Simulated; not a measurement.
# Simulated STM of Pt(110)-(1x3)-Ag surface alloy, part 2 of 3

Aim: Tersoff-Hamann images and vacuum spectra of Pt(110)-(1x3)-Ag surface alloy.

Plane-wave DFT, PBE, built-in PAW (the session's first sound run).

So far, work function, upper face (eV): step 2 (relaxation) 4.93.

## Step 3: Images and spectra

This step: plane-wave DFT, PBE, built-in PAW; Tersoff-Hamann images.

In the Tersoff-Hamann model the current follows the density of the states between the Fermi level and the bias, at the tip's place. That density is a faint tail, so the mesh is dense, empty bands are added and converged tightly, and narrow windows give the spectrum.

input.yaml

```yaml
crystal:
  lattice:
    - [11.76, 0.0, 0.0]
    - [0.0, 2.7718585823, 0.0]
    - [0.0, 0.0, 22.9877171645]
  atoms:
    - { symbol: Pt, position: [1.7e-09, 0.0, 0.3697626841] }
    - { symbol: Pt, position: [0.3333333317, 0.0, 0.3697626841] }
    - { symbol: Pt, position: [0.6666666667, 0.0, 0.3697626841] }
    - { symbol: Pt, position: [0.1666666667, 0.5, 0.4300526764] }
    - { symbol: Pt, position: [0.5000000017, 0.5, 0.4300526764] }
    - { symbol: Pt, position: [0.8333333317, 0.5, 0.4300526764] }
    - { symbol: Pt, position: [0.0003340064, 0.0, 0.4913588063] }
    - { symbol: Pt, position: [0.3329993269, 0.0, 0.4913588063] }
    - { symbol: Pt, position: [0.6666666667, 0.0, 0.4950526458] }
    - { symbol: Pt, position: [0.1666666667, 0.5, 0.5596089645] }
    - { symbol: Pt, position: [0.5069049267, 0.5, 0.5581907154] }
    - { symbol: Pt, position: [0.8264284067, 0.5, 0.5581907154] }
    - { symbol: Pt, position: [-0.0057901894, 0.0, 0.6098689704] }
    - { symbol: Pt, position: [0.3391235227, 0.0, 0.6098689704] }
    - { symbol: Ag, position: [0.6666666667, 0.0, 0.6272975446] }
kpoints:
  mp_grid: { grid: [6, 22, 1] }
hamiltonian:
  xc: pbe
scf:
  occupations: { method: fermi_dirac, width: 0.05 }
  convergence: { dr2_threshold: 1.0e-09 }
  n_extra_bands: 30
efield:
  axis: 3
  dipole_correction: true
  ramp_position: 0.97
  ramp_width: 0.06
output:
  band_densities:
    - { e_range: [-0.05, 0] }
    - { e_range: [-0.4, 0] }
    - { e_range: [-1.2, 0] }
    - { e_range: [0, 0.05] }
    - { e_range: [0, 0.4] }
    - { e_range: [0, 1.2] }
    - { e_range: [-2.0, -1.8] }
    - { e_range: [-1.8, -1.6] }
    - { e_range: [-1.6, -1.4] }
    - { e_range: [-1.4, -1.2] }
    - { e_range: [-1.2, -1.0] }
    - { e_range: [-1.0, -0.8] }
    - { e_range: [-0.8, -0.6] }
    - { e_range: [-0.6, -0.4] }
    - { e_range: [-0.4, -0.2] }
    - { e_range: [-0.2, 0.0] }
    - { e_range: [0.0, 0.2] }
    - { e_range: [0.2, 0.4] }
    - { e_range: [0.4, 0.6] }
    - { e_range: [0.6, 0.8] }
    - { e_range: [0.8, 1.0] }
    - { e_range: [1.0, 1.2] }
    - { e_range: [1.2, 1.4] }
    - { e_range: [1.4, 1.6] }
    - { e_range: [1.6, 1.8] }
    - { e_range: [1.8, 2.0] }
  band_residual_tolerance: 0.0001
  dos: { projected: true, e_range: [-5, 4] }
  write_potential: true
  write_density: true
  volumetric_format: npy
```

Run with:

```bash
$ dft run input.yaml --threads 4 --pin off --max-ram 6144MiB --backend cpu --events-out ev --progress --plain --runs-dir out
```

Numbers of over 12 decimals in the logs are rounded to 6 here.

The program printed:

```text
[...]
Crystal: 15 atoms, lattice volume = 749.332 Å³
Basis set: ecut = 420 eV, 14683 PW (Γ)
Bands: 166, of which v1, the nominal top of the filled ones, is band 136 counted from 1 (135 counted from 0)
Symmetry: 4 space group operations
[...]
k-points: 48 of 132
[...]
SCF iter   1: F=—  HF=-182905.893342 eV  |F-HF|=—  |Δ(HF+E_count)|=         —  Δρ=9.06e-3  dr2=4.85e0  ethr=1.77e-3  p=0.050 e·Å  D=1.21e-2 V/Å  ΔV_dip=-0.28 eV  dr2_dipole=1.03e0  V_vac-E_F(+/−)=4.73/5.00 eV  ⟨swp⟩=7.9  Hψ=33537  notcnv=0  defer=410
[...]
SCF iter  15: F=-182905.774965 eV  HF=-182905.774965 eV  |F-HF|=5.82e-11  |Δ(HF+E_count)|=   4.16e-9  Δρ=1.91e-7  dr2=9.32e-10  ethr=1.00e-12  p=0.075 e·Å  D=1.82e-2 V/Å  ΔV_dip=-0.42 eV  dr2_dipole=2.16e-13  V_vac-E_F(+/−)=4.93/5.35 eV  ⟨swp⟩=17.9  Hψ=35158  notcnv=0
SCF 1 converged in 15 iterations: F = -182905.774965 eV  dr2 = 9.32e-10
[...]
WARN: The input density's exchange-correlation potential varies sharply where the density is thin. Do not read a vacuum level from v_tot or v_xc, or from such a field of the output density. On a cell that repeats whose density bears no net charge and no dipole along the vacuum's axis use v_es (v_loc + v_h of the components); under efield.dipole_correction with no amplitude use v_es + v_field, which holds any external [...]
SCF converged after 15 iterations
Free energy (F): -182905.774965 eV
[...]
Internal energy: -182905.548342 eV  (E = F + TS)
E sigma→0 (E₀):  -182905.661654 eV
Entropy (-TS):   -0.226623 eV (-15.108 meV/atom)
Fermi energy:    3.337234 eV
Dipole field:    D = 0.018157 V/Å  (p = 0.075190 e·Å, saw-weighted, corrected)
Work function:   Φ+ = 4.9332 eV   Φ− = 5.3506 eV
[...]
--- Band table (eV; the first three rows and the last of 48) ---
  k-point 0: bands = [... 132 lower, 3.1124, 3.1291, 3.1862, 3.2772, 3.3100, 3.3298, 3.3510, 3.4393, ... 26 higher]
  k-point 1: bands = [... 132 lower, 3.0154, 3.0852, 3.1489, 3.1937, 3.2355, 3.2943, 3.3298, 3.4629, ... 26 higher]
  k-point 2: bands = [... 132 lower, 2.9195, 2.9610, 3.0875, 3.1938, 3.1988, 3.2672, 3.2978, 3.3287, ... 26 higher]
  k-point 47: bands = [... 132 lower, 3.6047, 3.6304, 3.6533, 4.6767, 4.9916, 5.4381, 5.4489, 5.4998, ... 26 higher]
--- Band densities, each state counted as filled ---
  window                                       electrons  max residual (eV)  cut levels
  e_range: [-0.05, 0]                           1.545455             3.1e-6           0
  e_range: [-0.4, 0]                           10.893939             3.1e-6           0
  e_range: [-1.2, 0]                           31.318182             3.1e-6           0
  e_range: [0, 0.05]                            1.166667             3.2e-6           0
  e_range: [0, 0.4]                             8.606061             1.0e-5           0
  e_range: [0, 1.2]                            12.560606             4.8e-5           0
  e_range: [-2, -1.8]                           4.651515             1.1e-6           0
  e_range: [-1.8, -1.6]                         5.136364             1.3e-6           0
  e_range: [-1.6, -1.4]                         5.515152             1.2e-6           0
  e_range: [-1.4, -1.2]                         4.621212             1.3e-6           0
  e_range: [-1.2, -1]                           4.863636             1.9e-6           0
  e_range: [-1, -0.8]                           4.409091             1.9e-6           0
  e_range: [-0.8, -0.6]                         5.242424             2.1e-6           0
  e_range: [-0.6, -0.4]                         5.909091             1.8e-6           0
  e_range: [-0.4, -0.2]                         5.075758             2.2e-6           0
  e_range: [-0.2, 0]                            5.818182             3.1e-6           0
  e_range: [0, 0.2]                             5.272727             8.4e-6           0
  e_range: [0.2, 0.4]                           3.333333             1.0e-5           0
  e_range: [0.4, 0.6]                           1.212121             4.8e-5           0
  e_range: [0.6, 0.8]                           0.984848             1.6e-5           0
  e_range: [0.8, 1]                             0.969697             4.8e-5           0
  e_range: [1, 1.2]                             0.787879             4.8e-5           0
  e_range: [1.2, 1.4]                           1.045455             4.3e-5           0
  e_range: [1.4, 1.6]                           0.757576             2.8e-5           0
  e_range: [1.6, 1.8]                           0.969697             3.0e-5           0
  e_range: [1.8, 2]                             1.196970             1.3e-5           0
```

It took 4.4 min on 4 threads of Arm Neoverse V2, shared host; peak memory 4.7 GiB.

In the SCF lines HF is the Harris–Foulkes energy and dr2 the Hartree energy of the density residual, in eV; the loop may stop once dr2 is under the threshold and the program's other checks hold. Hψ counts applications of the Hamiltonian.

Numbers from this step:

```yaml
energy_at_zero_smearing: -182905.6617 eV
work_function_upper_face: 4.933 eV
work_function_lower_face: 5.351 eV
dipole_along_the_normal: 0.07519 e·Å
decay_constant_at_minus_0p05_v: 1.145 Å⁻¹
decay_constant_at_minus_0p4_v: 1.169 Å⁻¹
decay_constant_at_minus_1p2_v: 1.217 Å⁻¹
decay_constant_at_plus_0p05_v: 1.155 Å⁻¹
decay_constant_at_plus_0p4_v: 1.159 Å⁻¹
decay_constant_at_plus_1p2_v: 1.154 Å⁻¹
step_between_the_vacuum_levels: -0.4174 eV
```

Tip height over the top atom over a1 and a2. Constant current at the density 3.026e-07 e/Å^3, sample bias +0.05 V.

Ten even steps from '0' (4.03 Å) to '9' (4.74 Å):
```
543100134566677899999876665
543100134566677899999876665
543100134556677899999876665
543100134556677899999876665
542100134556677899999876665
542100134556677899999876665
542100134556677899999876665
542100134556677899999876665
542100124556677899999876665
542100124556677899999876665
542100124556677899999876665
542100134556677899999876665
542100134556677899999876665
542100134556677899999876665
542100134556677899999876665
543100134556677899999876665
543100134556677899999876665
543100134566677899999876665
543100134566677899999876665
543100134566677899999876665
```
Columns: a1 from 0 to 0.975; rows upwards: a2 from 0 to 0.95.

Tip height over the top atom over a1 and a2. Constant current at the density 8.054e-05 e/Å^3, sample bias +0.4 V.

Ten even steps from '_' (2.67 Å) to '@' (3.19 Å):
```
%%##++--....--++##%%%%##**++++##%%@@@@@@##**++++**##%%
%%##++--....--++##%%%%##++++++**%%@@@@@@##**++++**##%%
####++--....--++##%%####++==++**%%@@@@@@##**++++**##%%
##**++::....--++**####**++==++**%%@@@@@@##**==++**####
##**==::____::++**####**++==++**%%@@@@@@##++====++####
##**==::____::==**####**++====**%%@@@@%%##++====++**##
**++==::____::==********======**%%@@@@%%##++====++****
**++==..____::==++****++======**%%@@@@%%##++====++****
**++--..____..==++****++==--==**%%@@@@%%##++====++****
**++--..____..==++****++==--==**%%@@@@%%##++====++****
**++--..____..==++****++==--==**%%@@@@%%##++====++****
**++==..____::==++****++======**%%@@@@%%##++====++****
**++==::____::==********======**%%@@@@%%##++====++****
##**==::____::==**####**++====**%%@@@@%%##++====++**##
##**==::____::++**####**++==++**%%@@@@@@##++====++####
##**++::....--++**####**++==++**%%@@@@@@##**==++**####
####++--....--++##%%####++==++**%%@@@@@@##**++++**##%%
%%##++--....--++##%%%%##++++++**%%@@@@@@##**++++**##%%
%%##++--....--++##%%%%##**++++##%%@@@@@@##**++++**##%%
%%##++--....--++##%%%%##**++++##%%@@@@@@%%**++++**##%%
```
Columns: a1 from 0 to 0.975; rows upwards: a2 from 0 to 0.95.

Tip height over the top atom over a1 and a2. Constant current at the density 2.543e-06 e/Å^3, sample bias +0.4 V.

Ten even steps from '_' (4.32 Å) to '@' (4.63 Å):
```
++==--..____..--==++**++++++**##%%@@@@@@%%##**++++**++
++==--..____..--==++**++++++**##%%@@@@@@%%##**++++++++
++==--..____..--==++++++++++**##%%@@@@@@%%##**++++++++
++==--..____..--==++++++++++**##%%@@@@@@%%##**++++++++
++==::..____..--==++++++++++**##%%@@@@@@%%##++++++++++
++==::..____..::==++++++++++**##%%@@@@@@%%##++++++++++
++==::..____..::==++++++++++**##%%@@@@@@%%**++++++++++
++==::..____..::==++++++++++**##%%@@@@@@%%**++++++++++
====::..____..::==++++++++++**##%%@@@@@@%%**++++++++++
==--::..____..::==++++++++++**##%%@@@@@@%%**++++++++++
====::..____..::==++++++++++**##%%@@@@@@%%**++++++++++
++==::..____..::==++++++++++**##%%@@@@@@%%**++++++++++
++==::..____..::==++++++++++**##%%@@@@@@%%**++++++++++
++==::..____..::==++++++++++**##%%@@@@@@%%##++++++++++
++==::..____..--==++++++++++**##%%@@@@@@%%##++++++++++
++==--..____..--==++++++++++**##%%@@@@@@%%##**++++++++
++==--..____..--==++++++++++**##%%@@@@@@%%##**++++++++
++==--..____..--==++**++++++**##%%@@@@@@%%##**++++++++
++==--..____..--==++**++++++**##%%@@@@@@%%##**++++**++
++==--..____..--==++**++++++**##%%@@@@@@%%##**++++**++
```
Columns: a1 from 0 to 0.975; rows upwards: a2 from 0 to 0.95.

Tip height over the top atom over a1 and a2. Constant current at the density 2.532e-05 e/Å^3, sample bias -0.05 V.

Ten even steps from '_' (2.64 Å) to '@' (3.23 Å):
```
@@@@%%**++++**%%@@@@@@%%++--..__..::::::..__::==##%%@@
@@@@%%**++++**%%@@@@@@%%++--..__..::::::..__..==**%%@@
@@@@%%**++++**%%@@@@@@%%++--..__..::::::..__..==**%%@@
@@@@%%**++++**%%@@@@@@##++--..__..::::..____..==**%%@@
@@@@%%**++++**%%@@@@@@##++::____..::::..____..==**%%@@
@@@@##**++++**%%@@@@@@##++::____....::..____..==**%%@@
@@@@##**++++**%%@@@@%%##++::______......____..--**%%@@
@@%%##**++++**##@@@@%%##++::______......____..--**%%@@
@@%%##**++++**##@@@@%%##++::______......____..--**%%@@
@@%%##**++++**##%%@@%%##++::______......____..--**%%@@
@@%%##**++++**##@@@@%%##++::______......____..--**%%@@
@@%%##**++++**##@@@@%%##++::______......____..--**%%@@
@@@@##**++++**%%@@@@%%##++::______......____..--**%%@@
@@@@##**++++**%%@@@@@@##++::____....::..____..==**%%@@
@@@@%%**++++**%%@@@@@@##++::____..::::..____..==**%%@@
@@@@%%**++++**%%@@@@@@##++--..__..::::..____..==**%%@@
@@@@%%**++++**%%@@@@@@%%++--..__..::::::..__..==**%%@@
@@@@%%**++++**%%@@@@@@%%++--..__..::::::..__..==**%%@@
@@@@%%**++++**%%@@@@@@%%++--..__..::::::..__::==##%%@@
@@@@%%**++++**%%@@@@@@%%++--..__..::::::..__::==##%%@@
```
Columns: a1 from 0 to 0.975; rows upwards: a2 from 0 to 0.95.

Density over a1 and a2. Constant height 4.5 Å over the top atom, sample bias -0.05 V.

Ten even steps from '0' (0.49 × 1e-6 e/Å³) to '9' (1.16 × 1e-6 e/Å³):
```
998766789997531000000023689
998766789997531000000023689
998766789997521000000023689
998766789997521000000023689
998766789987521000000023589
998766789987421000000023589
998766789987421000000013579
998766789987421000000013579
998766789987421000000013579
998766789987421000000013579
998766789987421000000013579
998766789987421000000013579
998766789987421000000013579
998766789987421000000023589
998766789987521000000023589
998766789997521000000023689
998766789997521000000023689
998766789997531000000023689
998766789997531000000023689
998766789997531000000023689
```
Columns: a1 from 0 to 0.975; rows upwards: a2 from 0 to 0.95.

Local density of states 4 A over the top atom against energy, zero at the Fermi level; values in e/(Å³ eV):

| energy (eV) | mean over the cell | over Ag (atom 15) | over Pt (atom 13) |
| --- | --- | --- | --- |
| -1.90 | 2.3e-6 | 4.2e-6 | 2.2e-6 |
| -1.70 | 4.5e-6 | 1.0e-5 | 3.2e-6 |
| -1.50 | 7.5e-6 | 1.8e-5 | 4.4e-6 |
| -1.30 | 4.1e-6 | 8.3e-6 | 3.6e-6 |
| -1.10 | 6.8e-6 | 1.4e-5 | 5.5e-6 |
| -0.90 | 4.3e-6 | 8.0e-6 | 4.4e-6 |
| -0.70 | 4.8e-6 | 6.9e-6 | 6.1e-6 |
| -0.50 | 5.3e-6 | 7.3e-6 | 5.8e-6 |
| -0.30 | 7.5e-6 | 1.5e-5 | 6.9e-6 |
| -0.10 | 3.2e-5 | 3.5e-5 | 4.0e-5 |
| -0.03 | 5.3e-5 | 3.2e-5 | 7.8e-5 |
| 0.03 | 1.9e-5 | 3.6e-5 | 1.7e-5 |
| 0.10 | 2.3e-5 | 2.8e-5 | 2.6e-5 |
| 0.30 | 1.8e-5 | 3.1e-5 | 1.7e-5 |
| 0.50 | 1.4e-5 | 3.3e-5 | 9.2e-6 |
| 0.70 | 1.3e-5 | 2.4e-5 | 1.1e-5 |
| 0.90 | 1.6e-5 | 3.7e-5 | 1.1e-5 |
| 1.10 | 1.2e-5 | 3.1e-5 | 6.2e-6 |
| 1.30 | 1.7e-5 | 4.0e-5 | 1.0e-5 |
| 1.50 | 6.8e-5 | 1.9e-4 | 2.3e-5 |
| 1.70 | 1.1e-4 | 3.1e-4 | 4.0e-5 |
| 1.90 | 1.5e-4 | 3.3e-4 | 9.7e-5 |

States from -0.4 to 0 eV. Table of planar mean of the window's density by height over the top atom:

| height over the top atom (Å) | planar mean of the window's density (e/Å³) |
| --- | --- |
| 1.50 | 0.00224 |
| 1.75 | 0.00130 |
| 2.00 | 7.5e-4 |
| 2.25 | 4.3e-4 |
| 2.50 | 2.5e-4 |
| 2.75 | 1.4e-4 |
| 3.00 | 8.0e-5 |
| 3.25 | 4.5e-5 |
| 3.50 | 2.5e-5 |
| 3.75 | 1.4e-5 |
| 4.00 | 7.9e-6 |
| 4.25 | 4.4e-6 |
| 4.50 | 2.4e-6 |
| 4.75 | 1.3e-6 |
| 5.00 | 7.5e-7 |
| 5.25 | 4.1e-7 |
| 5.50 | 2.3e-7 |
| 5.75 | 1.3e-7 |
| 6.00 | 7.0e-8 |
| 6.25 | 3.9e-8 |
| 6.50 | 2.2e-8 |
| 6.75 | 1.2e-8 |
| 7.00 | 6.9e-9 |

Projected DOS per atom over height of the atomic layer and energy from the Fermi level. Layers: Pt3 Pt3 Pt3 Pt3 AgPt2 from below.

Ten even steps from '0' (0.15 states/eV) to '9' (2.60 states/eV), each cell a mean:
```
00000
00000
00000
00000
00000
00000
00000
00000
11111
86745
96565
85365
75474
85565
83535
64455
75557
65759
55549
58579
36457
25454
```
Columns: height of the atomic layer (Å) from 8.5 to 14.2 (not evenly spaced); rows upwards: energy from the Fermi level (eV) from -4.97 to 3.92.

Band density in the ca plane at fractional y = 0.000, with atoms of Pt and Ag within 0.2 Å of it.

Ten steps, logarithmic in the rise over the least value, from '0' (0.00 × 1e-2 Å⁻³) to '9' (7.32 × 1e-2 Å⁻³), each cell a mean:
```
12467888841688887427887875321000000000000000
12345675310346653103566554210000000000000000
01123332111111210010122222100000000000000000
00011110122110000111101111000000000000000000
00011111111111000111110100000000000000000000
00123443100122221000001111000000000000000000
01235777520245554200012221100000000000000000
01246787630256775310024411100000000000000000
01246787630256675200023321100000000000000000
00134665410134443100011111000000000000000000
00112321111111111001001110000000000000000000
00011110112111000111100110000000000000000000
00112211112110000111011111100000000000000000
01234553101113431001244433210000000000000000
12356786531467765215677664310000000000000000
13478889952799998537988875321000000000000000
12468888842688888426787765321000000000000000
12345576410345654202455543210000000000000000
01122222111111221110122222100000000000000000
00111111122211111111111111100000000000000000
00111111122111111111111111100000000000000000
01233343211113432100133332110000000000000000
12356687631467766313576654210000000000000000
13478899852799998527888875321000000000000000
```
Columns run along c (16.0 Å, from fractional 0.27 to 0.97 of the cell), rows up along a (11.8 Å). Atoms in or near the plane, at fractional coordinates: Pt at (0.37, 0.00), Pt at (0.37, 0.33), Pt at (0.37, 0.67), Pt at (0.49, 0.00), Pt at (0.49, 0.33), Pt at (0.50, 0.67), Pt at (0.61, 0.99), Pt at (0.61, 0.34), Ag at (0.63, 0.67).

Band density in the ca plane at fractional y = 0.000, with atoms of Pt and Ag within 0.2 Å of it.

Ten steps, logarithmic in the rise over the least value, from '0' (0.00 Å⁻³) to '9' (0.50 Å⁻³), each cell a mean:
```
01357888741578876326888864210000000000000000
01235676420246763113577643200000000000000000
00122332111112321100133321100000000000000000
00011111111110000111111110000000000000000000
00111211111110000111100000000000000000000000
01234443200123431101001111000000000000000000
02357788640256765310023321100000000000000000
12479999961478888520135522100000000000000000
12468999851477777420135422100000000000000000
01245676420235653100011221100000000000000000
00123332111111221011100110000000000000000000
00011111111110000111100000000000000000000000
00011111111101110111111111000000000000000000
00123454200124541001345432100000000000000000
01346787630357864115787754210000000000000000
02368889851688897337988874210000000000000000
02357888741578887326887764210000000000000000
01245676410246753102466542100000000000000000
00122332111112321111122211000000000000000000
00001110111110001111111100000000000000000000
00011111111111111111111110000000000000000000
00123443100124531100233321100000000000000000
01346787630357865214677653210000000000000000
02368899851688898437988874210000000000000000
```
Columns run along c (16.0 Å, from fractional 0.27 to 0.97 of the cell), rows up along a (11.8 Å). Atoms in or near the plane, at fractional coordinates: Pt at (0.37, 0.00), Pt at (0.37, 0.33), Pt at (0.37, 0.67), Pt at (0.49, 0.00), Pt at (0.49, 0.33), Pt at (0.50, 0.67), Pt at (0.61, 0.99), Pt at (0.61, 0.34), Ag at (0.63, 0.67).

(Part 2 of 3 ends here.)

[Logs are printed without paths, hosts, clocks, repeated set-up lines and the standing remarks that a program may print on its own settings, such as how far it seeks lower states.]

[Hosts, paths, dates, database ids (printed as entryN), source tags and the programs' standing remarks are cut or masked in the printed files.]
